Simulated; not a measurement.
## Sn (153 atoms) in the fluid state

The cell holds 153 atoms: 153 Sn. Cell: a = 16.390 Å, b = 16.390 Å, c = 16.390 Å, α = 90.0°, β = 90.0°, γ = 90.0°. 153 atoms (153 Sn) packed at random in a cube at 6.85 g/cm^3 and pushed apart as soft spheres; a start for melting by ab initio MD, not an equilibrated structure.

| Item | Value |
| --- | --- |
| method | Kohn-Sham DFT, PBE, PAW (set soft_2), plane waves |
| program | unnamed code |
| settings of one run | cutoff 420 eV, 1×1×1 k-mesh, Fermi-Dirac occupations, smearing width 0.067 eV, threads 32, repeats 1×1×1, PAW set soft 2 |
| cost | 5 runs, 21 min in all on 1 × NVIDIA GB200 with 32 threads of Arm Neoverse V2, shared host (the runs of this entry) |
| notes | One k-point samples the zone, so gaps and level spacings can miss the band edges. Liquid at 773 K: the slope of the later half of the mean square displacement gives diffusion coefficients of about 4.1e-5 cm²/s (Sn); over so short a run these are rough. 23 levels are partly filled, by over 2 % (at Γ alone), as in a metal. The pressure of 3.4 GPa is that of one thermal frame at a volume set beforehand, without the kinetic term. Only the Γ point is sampled, in a cell whose shortest periodic width is 16 Å, which is coarse for a cell with partly filled levels. |
| mean temperature, second half (liquid at 773 K) | 775.2 K |
| temperature swing, second half (liquid at 773 K) | 55.5 K |
| mean pressure, second half (liquid at 773 K) | 3.485 GPa |
| slope of the conserved energy against time, by least squares (liquid at 773 K) | -0.0043 meV/atom/ps |
| free energy per atom | -6024.0002 eV/atom |
| pressure | 3.401 GPa |
| r.m.s. force component | 0.4439 eV/Å |
| wall time of the 5 DFT runs | 21 min |

Melting at 1160 K: by the end of the lags followed (0.20 ps), the atoms have a mean square displacement of 0.42 Å², too little over such short lags to show that the memory of the start is lost. Liquid at 773 K: by the end of the lags followed (1.14 ps), the atoms have a mean square displacement of 2.7 Å².

[Hosts, paths, dates, database ids (printed as entryN), source tags and the programs' standing remarks are cut or masked in the printed files.]
